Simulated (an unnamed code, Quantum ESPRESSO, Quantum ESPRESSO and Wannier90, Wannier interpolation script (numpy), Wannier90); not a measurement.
# 2H MoI2 monolayer: anomalous Hall and Nernst conductivities from Wannier functions

How large a transverse current does the Berry curvature of 2H MoI2 monolayer drive, and how does it follow the filling?

Method: PBE with U = 1 eV on Mo, plane waves, spinors with spin–orbit coupling; Wannier interpolation, in Quantum ESPRESSO and Wannier90.

**1. Set-up**

The cell holds 3 atoms: 1 Mo and 2 I. Its edges and angles: a = 3.733 Å, b = 3.733 Å, c = 16.790 Å, α = 90.0°, β = 90.0°, γ = 120.0°. own sheet built from covalent radii, 13 A of vacuum; start for a relaxation. Vacuum lies along c.

 

**2. Coarse relaxation**

The built sheet is only a guess, so atoms and in-plane cell are relaxed first, cheaply: no spin–orbit coupling and a coarse mesh. The height of the cell is held.

input.yaml

```yaml
crystal:
  lattice:
    - [3.73282, 0.0, 0.0]
    - [-1.86641, 3.232717, 0.0]
    - [0.0, 0.0, 16.79]
  atoms:
    - { symbol: Mo, position: [0.0, 0.0, 0.5], spin: 2.0 }
    - { symbol: I, position: [0.33333333, 0.66666667, 0.6130103] }
    - { symbol: I, position: [0.33333333, 0.66666667, 0.3869897] }
magnetization:
  spin_polarized: true
kpoints:
  mp_grid: { grid: [5, 5, 1] }
scf:
  occupations: { method: fermi_dirac, width: 0.05 }
  max_iter: 100
hamiltonian:
  xc: pbe
  hubbard: { sites: [{ species: Mo, l: d, u_eff: 1.0 }] }
relax:
  adjacent_minimum: "off"
  f_tol: 0.05
  max_steps: 40
  cell: { fix: [c, alpha, beta] }
```

Command:

```console
$ dft run input.yaml --threads 4 --pin off --max-ram 10240MiB --backend cpu --events-out ev --progress --plain --runs-dir out
```

Numbers of over 12 decimals in the logs are rounded to 6 here.

What it wrote:

```text
Mo: projections on atomic orbitals take those of the free atom [Ar 3d10] 4s2 4p6 4d5 5s1, of charge +0.00 (hamiltonian.pseudopotentials.projection_atoms); the dataset's partial waves leave at most 6.0e-6 of an orbital's norm unspanned inside its sphere
[...]
cell:  # Å, volume = 216.0380 Å³
    - [3.854556, 0, 0.0]
    - [-1.927278, 3.338144, 0.0]
    - [0.0, 0.0, 16.79]
  atoms:
    - { symbol: Mo, position: [3.7007434429898756e-17, 3.2895496857430804e-17, 0.500000] }
    - { symbol: I, position: [0.333333, 0.666667, 0.606399] }
    - { symbol: I, position: [0.333333, 0.666667, 0.393601] }
[key lines of the parts left out:]
SCF converged after 10 iterations
Magnetization: 2.0003 μB (25.0002 up, 22.9998 down)
Free energy (F): -19979.790520 eV
Fermi energy:    2.299038 eV
P = ⅓ Tr σ = 0.0051 GPa (0.051 kbar)
```

Run time: 12 s. Hardware: 4 threads of Arm Neoverse V1, shared host; peak memory 0.55 GiB.

Step by step:

| step | energy less that of the first step (eV) | largest force component (eV/Å) | pressure (GPa) | volume (Å³) |
| --- | --- | --- | --- | --- |
| 1 | 0.0000 | 0.4725 | 0.03 | 202.61 |
| 2 | -0.0323 | 0.6830 | 0.83 | 218.49 |
| 3 | -0.0831 | 0.0313 | 0.07 | 214.03 |
| 4 | -0.0842 | 0.0019 | 0.04 | 215.46 |
| 5 | -0.0843 | 0.0031 | 0.01 | 216.04 |
| 6* | -0.0850 | 0.0030 | 0.01 | 216.04 |

Relaxation steps marked * repeat the geometry before them on a plane-wave basis chosen anew for their cell, so energy and pressure can jump there.

Forces are held to the 12 operations that the run works with; a distortion that breaks them can't arise in this run.

| cell as run | before | after | change |
| --- | --- | --- | --- |
| a (Å) | 3.733 | 3.855 | +3.3 % |
| b (Å) | 3.733 | 3.855 | +3.3 % |

The atoms that moved most (Å, along periodic axes as changes of fractional coordinates times the final cell, across vacuum about the mean position):

| atom | dx | dy | dz | length |
| --- | --- | --- | --- | --- |
| I2 | 0.000 | 0.000 | -0.111 | 0.111 |
| I3 | 0.000 | 0.000 | 0.111 | 0.111 |

Final coordinates:

```cif
data_structure
_symmetry_space_group_name_H-M 'P 1'
_symmetry_Int_Tables_number 1
_cell_length_a 3.8546
_cell_length_b 3.8546
_cell_length_c 16.7900
_cell_angle_alpha 90.000
_cell_angle_beta 90.000
_cell_angle_gamma 120.000
_cell_volume 216.04
loop_
_atom_site_label
_atom_site_type_symbol
_atom_site_fract_x
_atom_site_fract_y
_atom_site_fract_z
_atom_site_occupancy
Mo1 Mo 0.00000 0.00000 0.50000 1
I2 I 0.33333 0.66667 0.60640 1
I3 I 0.33333 0.66667 0.39360 1
```

**3. Relaxation**

A finer mesh and a tighter force limit finish the relaxation; a new start also renews the basis for the changed cell.

input.yaml, the sections that differ from step 2:

```yaml
crystal:
  lattice:
    - [3.854556191, 0.0, 0.0]
    - [-1.9272780955, 3.3381435817, 0.0]
    - [0.0, 0.0, 16.79]
  atoms:
    - { symbol: Mo, position: [0.0, 0.0, 0.5], spin: 2.0 }
    - { symbol: I, position: [0.3333333333, 0.6666666667, 0.606398599] }
    - { symbol: I, position: [0.3333333333, 0.6666666667, 0.393601401] }
kpoints:
  mp_grid: { grid: [7, 7, 1] }
relax:
  adjacent_minimum: "off"
  f_tol: 0.01
  max_steps: 60
  cell: { fix: [c, alpha, beta] }
# magnetization, scf, hamiltonian: as in step 2
```

What it wrote:

```text
[...]
Crystal: 3 atoms, lattice volume = 216.038 Å³
Basis set: ecut = 420 eV, 4209 PW (Γ), exchange–correlation on 54×54×240 points (8 copies of the dense FFT grid, shifted against one another)
Bands: 30, of which v1, the nominal top of the filled ones, is band 24 counted from 1 (23 counted from 0)
Symmetry: 12 space group operations
[...]
--- Relaxed structure (1 steps of the walk, 1 accepted, 1 SCFs on fresh bases) ---
[...]
cell:  # Å, volume = 216.0380 Å³
    - [3.854556, 0.0, 0.0]
    - [-1.927278, 3.338144, 0.0]
    - [0.0, 0.0, 16.79]
  atoms:
    - { symbol: Mo, position: [0.0, -2.8783559898885975e-17, 0.5] }
    - { symbol: I, position: [0.333333, 0.666667, 0.606398599] }
    - { symbol: I, position: [0.333333, 0.666667, 0.393601401] }
[key lines of the parts left out:]
SCF converged after 7 iterations
Magnetization: 2.0083 μB (25.0041 up, 22.9959 down)
Free energy (F): -19979.792363 eV
Fermi energy:    2.268076 eV
P = ⅓ Tr σ = -0.0125 GPa (-0.125 kbar)
```

The job ended after 7 s (4 threads; peak memory 0.58 GiB; 26 s of CPU time).

Little changed from the start: no atom moved by 0.005 Å and no cell edge by 0.1 %.

The relaxations use PAW potentials, the runs below norm-conserving ones.

**4. The state with spin–orbit coupling**

Anomalous and spin Hall currents need spin–orbit coupling here, so the states are spinors from the start. The run fixes the density and the energy scale for the windows of the Wannier step. With the coupling on, the direction of the moments lowers the symmetry and decides which components may be finite.

Starting order: parallel moments, majority spin along (0.00, 0.00, 1.00).

scf.in

```
&control
  calculation = 'scf', prefix = 'w', outdir = './tmp', pseudo_dir = './pseudo'
/
&system
  ibrav = 0, nat = 3, ntyp = 2
  ecutwfc = 68
  occupations = 'smearing', smearing = 'mv', degauss = 0.009996
  nbnd = 39
  noncolin = .true., lspinorb = .true.
  starting_magnetization(1) = 0.214, angle1(1) = 0.0000, angle2(1) = 0.0000
/
&electrons
  conv_thr = 1e-09, mixing_beta = 0.4, mixing_mode = 'plain', electron_maxstep = 100
/
CELL_PARAMETERS angstrom
 3.85455619 0.00000000 0.00000000
 -1.92727810 3.33814358 0.00000000
 0.00000000 0.00000000 16.79000000
ATOMIC_SPECIES
 Mo 1.0 Mo.upf
 I 1.0 I.upf
ATOMIC_POSITIONS crystal
 Mo 0.00000000 -0.00000000 0.50000000
 I 0.33333333 0.66666667 0.60639860
 I 0.33333333 0.66666667 0.39360140
K_POINTS automatic
 4 4 1 0 0 0
HUBBARD ortho-atomic
 U Mo-4d 1.0
```

Command:

```console
$ OMP_NUM_THREADS=1 mpirun -n 4 pw.x -nk 4 -in scf.in > scf.out
```

What it wrote:

```text
[excerpt: banner, timings and solver notes left out]
Program PWSCF v.7.5 starts
     bravais-lattice index     =            0
     lattice parameter (alat)  =       7.2841  a.u.
     unit-cell volume          =    1457.8965 (a.u.)^3
     number of atoms/cell      =            3
     number of atomic types    =            2
     number of electrons       =        28.00
     number of Kohn-Sham states=           39
     kinetic-energy cutoff     =      68.0000  Ry
     charge density cutoff     =     272.0000  Ry
     scf convergence threshold =      1.0E-09
     mixing beta               =       0.4000
     number of iterations used =            8  plain     mixing
     Exchange-correlation= PBE
                           (   1   4   3   4   0   0   0)
     Noncollinear calculation with spin-orbit
     Hubbard projectors: ortho-atomic
     Hubbard parameters of DFT+U (Dudarev formulation) in eV:
     U(Mo-4d) =  1.0000
     Internal variables: lda_plus_u =T, lda_plus_u_kind = 0
     Internal variables: orbital_resolved =F, hub_pot_fix =F, apply_U = F
     celldm(1)=   7.284056  celldm(2)=   0.000000  celldm(3)=   0.000000
     celldm(4)=   0.000000  celldm(5)=   0.000000  celldm(6)=   0.000000
     crystal axes: (cart. coord. in units of alat)
               a(1) = (   1.000000   0.000000   0.000000 )
               a(2) = (  -0.500000   0.866025   0.000000 )
               a(3) = (   0.000000   0.000000   4.355884 )
     reciprocal axes: (cart. coord. in units 2 pi/alat)
               b(1) = (  1.000000  0.577350 -0.000000 )
               b(2) = (  0.000000  1.154701  0.000000 )
               b(3) = (  0.000000 -0.000000  0.229575 )
     PseudoPot. # 1 for Mo read from file:
     ./pseudo/Mo.upf
     Pseudo is Norm-conserving + core correction, Zval = 14.0
     Generated using ONCVPSP code by D. R. Hamann
     PseudoPot. # 2 for I  read from file:
     ./pseudo/I.upf
     Pseudo is Norm-conserving + core correction, Zval =  7.0
     Generated using ONCVPSP code by D. R. Hamann
     atomic species   valence    mass     pseudopotential
     Mo               14.00     1.00000     Mo( 1.00)
     I                 7.00     1.00000     I ( 1.00)
     12 Sym. Ops. (no inversion) found
   Cartesian axes
     site n.     atom                  positions (alat units)
         1        Mo     tau(   1) = (   0.0000000   0.0000000   2.1779420  )
[... cut ...]
    -0.6544   0.6585   0.8125   1.0442   2.5841   2.7189   2.9255   3.1299
     3.2648   3.4633   3.9164   4.3389   5.8831   5.8847   6.2445
          k = 0.2500 0.4330 0.0000 ( 13776 PWs)   bands (ev):
   -60.0639 -58.8860 -35.7132 -35.1848 -33.4717 -32.8166 -32.7673 -31.9790
   -12.5016 -12.4625 -12.1524 -12.1275  -4.5396  -4.2090  -4.1141  -3.8591
    -3.4895  -3.4750  -2.9379  -2.8542  -2.8525  -2.5532  -1.7897  -1.6512
    -0.4885   0.7750   1.1287   1.2098   2.1378   2.4740   2.8258   2.8624
     3.3156   3.5555   4.9612   5.5195   6.0675   6.5018   6.7085
          k =-0.2500 0.4330 0.0000 ( 13776 PWs)   bands (ev):
   -60.0639 -58.8860 -35.7169 -35.1831 -33.4650 -32.8184 -32.7627 -31.9868
   -12.5148 -12.4511 -12.1565 -12.1261  -4.4187  -4.3382  -4.1736  -3.9201
    -3.4621  -3.2840  -3.0164  -2.8108  -2.7419  -2.6802  -1.7827  -1.6655
    -0.6018   0.7676   1.2378   1.3021   2.0583   2.5090   2.8098   2.8862
     3.1792   3.6155   5.0298   5.4625   6.1309   6.4616   6.7544
     the Fermi energy is     1.6215 ev
!    total energy              =    -192.17863780 Ry
     estimated scf accuracy    <          4.4E-10 Ry
     smearing contrib. (-TS)   =       0.00009605 Ry
     internal energy E=F+TS    =    -192.17873385 Ry
     The total energy is F=E-TS. E is the sum of the following terms:
     one-electron contribution =    -633.71053556 Ry
     hartree contribution      =     319.18349381 Ry
     xc contribution           =     -36.57865143 Ry
     ewald contribution        =     158.86896767 Ry
     Hubbard energy            =       0.05799166 Ry
     total magnetization       =     0.00    -0.00     2.00 Bohr mag/cell
     absolute magnetization    =     2.07 Bohr mag/cell
     convergence has been achieved in  15 iterations
     XML data file, charge density, pseudopotentials, collected wavefunctions
     Called by init_run:
     Called by electrons:
     Called by c_bands:
     Called by *egterg:
     Called by h_psi:
     General routines
     Parallel routines
     Hubbard U routines
=------------------------------------------------------------------------------=
   JOB DONE.
=------------------------------------------------------------------------------=
Note: The following floating-point exceptions are signalling: IEEE_UNDERFLOW_FLAG
Note: The following floating-point exceptions are signalling: IEEE_UNDERFLOW_FLAG
Note: The following floating-point exceptions are signalling: IEEE_UNDERFLOW_FLAG
Note: The following floating-point exceptions are signalling: IEEE_UNDERFLOW_FLAG
Note: The following floating-point exceptions are signalling: IEEE_UNDERFLOW_FLAG
Note: The following floating-point exceptions are signalling: IEEE_UNDERFLOW_FLAG
Note: The following floating-point exceptions are signalling: IEEE_UNDERFLOW_FLAG
```

Read from the output:

| Property | Result |
| --- | --- |
| Fermi energy | 1.621 eV |
| magnetization | 0, 0, 2 μB |
| absolute magnetization | 2.07 μB |

Spin moment in the sphere by atom:

| atom | x (μB) | y (μB) | z (μB) | size |
| --- | --- | --- | --- | --- |
| Mo1 | 0.00 | 0.00 | 1.65 | 1.65 |
| I2 | 0.00 | 0.00 | 0.01 | 0.01 |
| I3 | 0.00 | 0.00 | 0.01 | 0.01 |

The run ends ferromagnetic, in the typed pattern.

**5. States along a path**

A path that lies mostly off the mesh serves as the test of the interpolation.

bands.in

```
&control
  calculation = 'bands', prefix = 'w', outdir = './tmp', pseudo_dir = './pseudo', verbosity = 'low'
/
&system
  ibrav = 0, nat = 3, ntyp = 2
  ecutwfc = 68
  occupations = 'smearing', smearing = 'mv', degauss = 0.009996
  nbnd = 39
  noncolin = .true., lspinorb = .true.
  starting_magnetization(1) = 0.214, angle1(1) = 0.0000, angle2(1) = 0.0000
/
&electrons
  conv_thr = 1e-09, mixing_beta = 0.4, mixing_mode = 'plain', electron_maxstep = 100, diago_full_acc = .true.
/
CELL_PARAMETERS angstrom
 3.85455619 0.00000000 0.00000000
 -1.92727810 3.33814358 0.00000000
 0.00000000 0.00000000 16.79000000
ATOMIC_SPECIES
 Mo 1.0 Mo.upf
 I 1.0 I.upf
ATOMIC_POSITIONS crystal
 Mo 0.00000000 -0.00000000 0.50000000
 I 0.33333333 0.66666667 0.60639860
 I 0.33333333 0.66666667 0.39360140
K_POINTS crystal_b
4
 0.00000000 0.00000000 0.00000000 10
 0.50000000 0.00000000 0.00000000 10
 0.33333333 0.33333333 0.00000000 10
 0.00000000 0.00000000 0.00000000 10
HUBBARD ortho-atomic
 U Mo-4d 1.0
```

Command:

```console
$ OMP_NUM_THREADS=1 mpirun -n 4 pw.x -nk 4 -in bands.in > bands.out
```

What it wrote:

```text
[excerpt: banner, timings and solver notes left out]
[banner, memory and clock lines left out]
     bravais-lattice index     =            0
     lattice parameter (alat)  =       7.2841  a.u.
     unit-cell volume          =    1457.8965 (a.u.)^3
     number of atoms/cell      =            3
     number of atomic types    =            2
     number of electrons       =        28.00
     number of Kohn-Sham states=           39
     kinetic-energy cutoff     =      68.0000  Ry
     charge density cutoff     =     272.0000  Ry
     Exchange-correlation= PBE
[...]
     Hubbard U routines
Note: The following floating-point exceptions are signalling: IEEE_UNDERFLOW_FLAG
Note: The following floating-point exceptions are signalling: IEEE_UNDERFLOW_FLAG
Note: The following floating-point exceptions are signalling: IEEE_UNDERFLOW_FLAG
Note: The following floating-point exceptions are signalling: IEEE_UNDERFLOW_FLAG
Note: The following floating-point exceptions are signalling: IEEE_UNDERFLOW_FLAG
Note: The following floating-point exceptions are signalling: IEEE_UNDERFLOW_FLAG
Note: The following floating-point exceptions are signalling: IEEE_UNDERFLOW_FLAG
```

**6. States on the Wannier mesh**

This interface needs every point of a uniform mesh, without symmetry, and many empty states for the outer window.

nscf.in

```
&control
  calculation = 'nscf', prefix = 'w', outdir = './tmp', pseudo_dir = './pseudo', verbosity = 'low'
/
&system
  ibrav = 0, nat = 3, ntyp = 2
  ecutwfc = 68
  occupations = 'smearing', smearing = 'mv', degauss = 0.009996
  nbnd = 102
  noncolin = .true., lspinorb = .true.
  starting_magnetization(1) = 0.214, angle1(1) = 0.0000, angle2(1) = 0.0000
  nosym = .true., noinv = .true.
/
&electrons
  conv_thr = 1e-09, mixing_beta = 0.4, mixing_mode = 'plain', electron_maxstep = 100, diago_full_acc = .true.
/
CELL_PARAMETERS angstrom
 3.85455619 0.00000000 0.00000000
 -1.92727810 3.33814358 0.00000000
 0.00000000 0.00000000 16.79000000
ATOMIC_SPECIES
 Mo 1.0 Mo.upf
 I 1.0 I.upf
ATOMIC_POSITIONS crystal
 Mo 0.00000000 -0.00000000 0.50000000
 I 0.33333333 0.66666667 0.60639860
 I 0.33333333 0.66666667 0.39360140
K_POINTS crystal
16
 0.0000000000 0.0000000000 0.0000000000 0.06250000
 0.0000000000 0.2500000000 0.0000000000 0.06250000
 0.0000000000 0.5000000000 0.0000000000 0.06250000
 ... (the rest of the uniform mesh)
HUBBARD ortho-atomic
 U Mo-4d 1.0
```

Command:

```console
$ OMP_NUM_THREADS=1 mpirun -n 4 pw.x -nk 4 -in nscf.in > nscf.out
```

What it wrote:

```text
[excerpt: banner, timings and solver notes left out]
[banner, memory and clock lines left out]
     bravais-lattice index     =            0
     lattice parameter (alat)  =       7.2841  a.u.
     unit-cell volume          =    1457.8965 (a.u.)^3
     number of atoms/cell      =            3
     number of atomic types    =            2
     number of electrons       =        28.00
     number of Kohn-Sham states=          102
     kinetic-energy cutoff     =      68.0000  Ry
     charge density cutoff     =     272.0000  Ry
[...]
Hubbard U routines
Note: The following floating-point exceptions are signalling: IEEE_UNDERFLOW_FLAG
Note: The following floating-point exceptions are signalling: IEEE_UNDERFLOW_FLAG
Note: The following floating-point exceptions are signalling: IEEE_UNDERFLOW_FLAG
Note: The following floating-point exceptions are signalling: IEEE_UNDERFLOW_FLAG
Note: The following floating-point exceptions are signalling: IEEE_UNDERFLOW_FLAG
Note: The following floating-point exceptions are signalling: IEEE_UNDERFLOW_FLAG
Note: The following floating-point exceptions are signalling: IEEE_UNDERFLOW_FLAG
[key lines of the parts left out:]
the Fermi energy is     1.6217 ev
```

**7. Overlaps, projections and spin matrices**

Overlaps between neighbouring points give spreads and the position operator; the spin matrices serve the spin current.

pw2wan.in

```
&inputpp
  outdir = './tmp', prefix = 'w', seedname = 'w'
  write_mmn = .true., write_amn = .true., write_spn = .true., spn_formatted = .true.
/
```

Command:

```console
$ OMP_NUM_THREADS=1 mpirun -n 4 pw2wannier90.x -in pw2wan.in > pw2wannier90.out
```

What it wrote:

```text
[excerpt: banner, timings and solver notes left out]
[banner, memory and clock lines left out]
     Reading nscf_save data
     ./tmp/w.save/
     IMPORTANT: XC functional enforced from input :
     Exchange-correlation= PBE
                           (   1   4   3   4   0   0   0)
     Any further DFT definition will be discarded
     Please, verify this is what you really want
     Reading collected, re-writing distributed wavefunctions
      Spin CASE ( non-collinear )
  Wannier mode is: standalone
  -----------------
  *** Reading nnkp
  -----------------
[...]
0.000000    0.000000    2.177942  2  1  1    1.000000
[... cut ...]
  *** Compute  A projections
  Number of local k points =       16
  AMN calculated
  ---------------
  *** Compute  M
  ---------------
  Number of local k points =       16
  MMN calculated
  ------------------
  *** Compute  Spin
  ------------------
  Number of local k points =       16
  SPIN calculated
  *** Orbital terms are not computed
  *** SHC terms are not computed
  ----------------
  *** Write bands
  ----------------
  *** Plot info is not printed
  *** Parity info is not printed
  ------------
  *** Stop pp
  ------------
     Internal routines:
     Internal routines:
```

(Continued in part 2 of 3.)

[Logs and program files are shortened in this print: banners, set-up blocks, solver, clock and traceback lines can be left out without a mark of their own.]

[Logs are printed without paths, hosts, clocks, repeated set-up lines and the standing remarks that a program may print on its own settings, such as how far it seeks lower states.]

[Hosts, paths, dates, database ids (printed as entryN), source tags and the programs' standing remarks are cut or masked in the printed files.]

[Where a cell is said to come from a database of computed structures, the database is the Materials Project.]

[Lattice constants of own cells that a recipe calls measured were typed without a cited source.]
